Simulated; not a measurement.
# What other settings do to the phonons of KLiF3 (built on the sites of a database entry of KAgF3)

Which inputs matter for the phonons of KLiF3 (built on the sites of a database entry of KAgF3), and which break the run?

Program: an electronic-structure code. Level of theory: DFT LDA, scalar-relativistic, plane waves, PAW. Results are calculated unless marked as measured.

Most raw output is cut from this account.

The structure was built from a prototype and need not be the compound's stable phase.

### 1. Set-up

It takes space group Cmmm (No. 65, orthorhombic). Conventional cell: a = 5.270 Å, b = 5.528 Å, c = 3.823 Å, α = 90.00°, β = 90.00°, γ = 90.00°. Nearest to K lie 12 F at 2.64 to 2.76 Å. Nearest to Li lie 6 F at 1.91 Å. F has 2 Li at 1.91 Å and 4 K at 2.70 Å nearest. F has 2 Li at 1.91 Å and 4 K at 2.64 to 2.76 Å nearest. Farther neighbours and most contacts between anions are not listed.

### 2. Zone-centre response

The cell comes from relaxations at this level that are not shown. The zone centre comes first: it holds the modes that light can see, as far as symmetry allows. No field response is asked, since the mesh shows no gap.

Input file input.yaml:

```yaml
crystal:
  lattice:
    - [2.6352098271, -2.7640039222, 0.0]
    - [2.6352098271, 2.7640039222, 0.0]
    - [0.0, 0.0, 3.8230002239]
  atoms:
    - { symbol: K, position: [0.0, 0.0, 0.5] }
    - { symbol: Li, position: [0.5, 0.5, 0.0] }
    - { symbol: F, position: [0.5, 0.0, 0.0] }
    - { symbol: F, position: [0.0, 0.5, 0.0] }
    - { symbol: F, position: [0.5, 0.5, 0.5] }
kpoints:
  mp_grid: { grid: [12, 12, 12] }
hamiltonian:
  xc: lda
scf:
  occupations: { method: methfessel_paxton, width: 0.2 }
output:
  eigenvalues: true
phonons:
  method: dfpt
```

Run with:

```sh
$ dft run input.yaml --threads 8 --pin off --max-ram 14336MiB --backend cpu --events-out ev --progress --plain --runs-dir out
```

It took 50 s on 8 threads of Intel Xeon 6975P-C (Granite Rapids), shared host; peak memory 2 GiB; 5.7 min of CPU time.

This step gave:

```yaml
volume_per_atom: 11.14 Å³
gap_on_the_k_mesh: 0 eV
sum_rule_residual_before_enforcement: 3.42e-5 eV/Å²
point_group: mmm
highest_optical_mode_at_the_zone_centre_no_lo_to_term: 462.0 cm⁻¹
lowest_optical_zone_centre_mode: 153.2 cm⁻¹
```

Patterns of degenerate modes are one choice out of their space. The modes at Γ (shares of kinetic energy by element, %):

| mode | frequency (cm⁻¹) | symmetry | K % | Li % | F % |
| --- | --- | --- | --- | --- | --- |
| 1 | 0.0 | acoustic | 38 | 7 | 55 |
| 2 | 0.0 | acoustic | 38 | 7 | 55 |
| 3 | 0.0 | acoustic | 38 | 7 | 55 |
| 4 | 153.2 | B2u | 37 | 2 | 61 |
| 5 | 176.3 | B1u | 61 | 4 | 36 |
| 6 | 177.1 | B2u | 24 | 2 | 74 |
| 7 | 180.0 | B3u | 33 | 2 | 65 |
| 8 | 182.2 | Au | 0 | 0 | 100 |
| 9 | 206.9 | B3u | 26 | 3 | 71 |
| 10 | 252.7 | B2u | 1 | 11 | 89 |
| 11 | 259.9 | B1u | 1 | 12 | 87 |
| 12 | 269.2 | B3u | 2 | 12 | 86 |
| 13 | 443.7 | B3u | 0 | 77 | 22 |
| 14 | 447.8 | B1u | 0 | 78 | 22 |
| 15 | 462.0 | B2u | 0 | 79 | 21 |

Displacements in mode 4 (153.2 cm⁻¹), the largest set to 1:
```
K1   0.00 -0.63  0.00
Li2  0.00  0.34  0.00
F3   0.41  0.09  0.00
F4  -0.41  0.09  0.00
F5   0.00  1.00  0.00
```

Displacements in mode 9 (206.9 cm⁻¹), the largest set to 1:
```
K1  -0.54  0.00  0.00
Li2  0.40  0.00  0.00
F3  -0.02  0.55  0.00
F4  -0.02 -0.55  0.00
F5   1.00  0.00  0.00
```

Before it was imposed, the acoustic sum rule was missed by 3.4e-5 eV/Å². Small misses are needed for a sound result but don't prove that mesh and cutoff are converged. The lowest optical mode is real, 153 cm⁻¹.

### 3. Phonons on a q mesh

Stability and thermal properties need the whole zone. Linear response on a 2×2×2 q mesh gives force constants as far as a supercell of that size would.

input.yaml: that of step 2 with these lines changed.

```diff
@@ -21 +21,10 @@
   method: dfpt
+  qmesh: [2, 2, 2]
+  temperatures: { t_max: 1000, t_step: 50 }
+  qpath:
+    path:
+      - [[0.0, 0.0, 0.0], [-0.5, 0.5, 0.0], [-0.47724435, 0.52275565, 0.0]]
+      - [[0.47724435, 0.47724435, 0.0], [0.0, 0.0, 0.0], [0.0, 0.0, 0.5], [0.47724435, 0.47724435, 0.5]]
+      - [[-0.47724435, 0.52275565, 0.5], [-0.5, 0.5, 0.5], [-0.5, 0.5, 0.0]]
+      - [[0.0, 0.0, 0.0], [0.0, 0.5, 0.0], [0.0, 0.5, 0.5], [0.0, 0.0, 0.5], [-0.5, 0.5, 0.5]]
+    npoints: 10
```

The job ended after 4.3 min (8 threads; peak memory 1.9 GiB).

This step gave:

```yaml
sum_rule_residual_before_enforcement: 3.53e-5 eV/Å²
lowest_frequency_on_the_path: 0 cm⁻¹
highest_frequency_on_the_path_or_at_a_solved_wavevector: 462 cm⁻¹
mean_frequency: 223.5 cm⁻¹
debye_temperature_second_moment: 462 K
logarithmic_mean_frequency: 198.3 cm⁻¹
lowest_mode_on_the_q_mesh_acoustic_modes_at_gamma_apart: 95.83 cm⁻¹
zero_point_energy_per_atom: 41.56 meV
heat_capacity_at_300_k: 22.34 J/(mol atoms K)
vibrational_entropy_at_300_k: 27.59 J/(mol atoms K)
```

Frequencies (cm⁻¹) solved at each irreducible wavevector; negative means imaginary. Frequencies by wavevector, by row:

| q in reciprocal lattice units | star | mode 1 | mode 2 | mode 3 | mode 4 | mode 13 | mode 14 | mode 15 |
| --- | --- | --- | --- | --- | --- | --- | --- | --- |
| 0 0 0 | 1 | 0 | 0 | 0 | 153.2 | 443.7 | 447.8 | 462 |
| 0 0 -0.5 | 1 | 103.3 | 104.5 | 111.6 | 122 | 380.6 | 442.5 | 461.4 |
| 0 -0.5 0 | 2 | 95.8 | 98.9 | 103.7 | 117.9 | 387.1 | 446.9 | 453.2 |
| 0 -0.5 -0.5 | 2 | 109.5 | 115.1 | 130.7 | 140.9 | 363.4 | 369.6 | 452.6 |
| -0.5 -0.5 0 | 1 | 118 | 120.5 | 132.8 | 136.1 | 370.5 | 373.5 | 446.5 |
| -0.5 -0.5 -0.5 | 1 | 117.6 | 135.3 | 143.7 | 146.4 | 349.9 | 354.9 | 361.2 |

Symmetry leaves 6 wavevectors to solve. The lowest mode among them, the acoustic zeros apart, lies at q = (0, -0.5, 0) and is real, 95.8 cm⁻¹.

### 4. Test: Raman on, field off

The change under test: Raman on, field off. Against the base run the input also has no q mesh and a cap on SCF iterations.

input.yaml, the sections that differ from step 3:

```yaml
scf:
  occupations: { method: methfessel_paxton, width: 0.2 }
  max_iter: 80
phonons:
  method: dfpt
  raman: true
  dielectric: false
# crystal, kpoints, hamiltonian, output: as in step 3
```

It took 0.02 s on 8 threads; peak memory 0.04 GiB.

The input was rejected at the start.

The program's message: “Error: invalid value for `phonons.raman`: set without dielectric: true under method: dfpt — Raman tensors are formed of the response to a field; remove raman, or set dielectric: true”

The fault put into the input: Raman tensors without the field response.

### 5. Test: Methfessel-Paxton smearing 0.05 eV

The change under test: Methfessel-Paxton smearing 0.05 eV. Smearing changes how the states near the Fermi level or the gap screen a displacement.

input.yaml, the sections that differ from step 4:

```yaml
scf:
  occupations: { method: methfessel_paxton, width: 0.05 }
phonons:
  method: dfpt
  qmesh: [2, 2, 2]
  temperatures: { t_max: 1000, t_step: 50 }
  qpath:
    path:
      - [[0.0, 0.0, 0.0], [-0.5, 0.5, 0.0], [-0.47724435, 0.52275565, 0.0]]
      - [[0.47724435, 0.47724435, 0.0], [0.0, 0.0, 0.0], [0.0, 0.0, 0.5], [0.47724435, 0.47724435, 0.5]]
      - [[-0.47724435, 0.52275565, 0.5], [-0.5, 0.5, 0.5], [-0.5, 0.5, 0.0]]
      - [[0.0, 0.0, 0.0], [0.0, 0.5, 0.0], [0.0, 0.5, 0.5], [0.0, 0.0, 0.5], [-0.5, 0.5, 0.5]]
    npoints: 10
# crystal, kpoints, hamiltonian, output: as in step 4
```

Run time: 4 min. Hardware: 8 threads; peak memory 1.9 GiB.

The run was cut off at the time limit after its SCF cycle had converged; no result of it is taken.

The program's message: “Warning: RAYON_”

### 6. Summary of results

```json
{
  "highest optical mode at the zone centre (no LO-TO term), base": "462 cm⁻¹",
  "lowest optical zone-centre mode, base": "153 cm⁻¹"
}
```

What this shows: With Raman on, field off the run was refused at the start: Raman tensors without the field response. With Methfessel-Paxton smearing 0.05 eV the run was stopped at its time limit after 240 s, which says nothing on the setting. The q mesh stands for a supercell only 7.6 Å across, so branches between the solved wavevectors are rough. With no gap, or one that is small against the smearing, the frequencies hang on the k mesh and the smearing, most of all near Kohn anomalies. The phonon runs are without spin polarisation, although the cell has an odd electron count. The starting cell was built on a prototype and not taken from a measurement, so the phase need not exist. These are harmonic frequencies at zero temperature: anharmonic shifts, linewidths and thermal expansion are left out.

[Logs are printed without paths, hosts, clocks, repeated set-up lines and the standing remarks that a program may print on its own settings, such as how far it seeks lower states.]

[Hosts, paths, dates, database ids (printed as entryN), source tags and the programs' standing remarks are cut or masked in the printed files.]
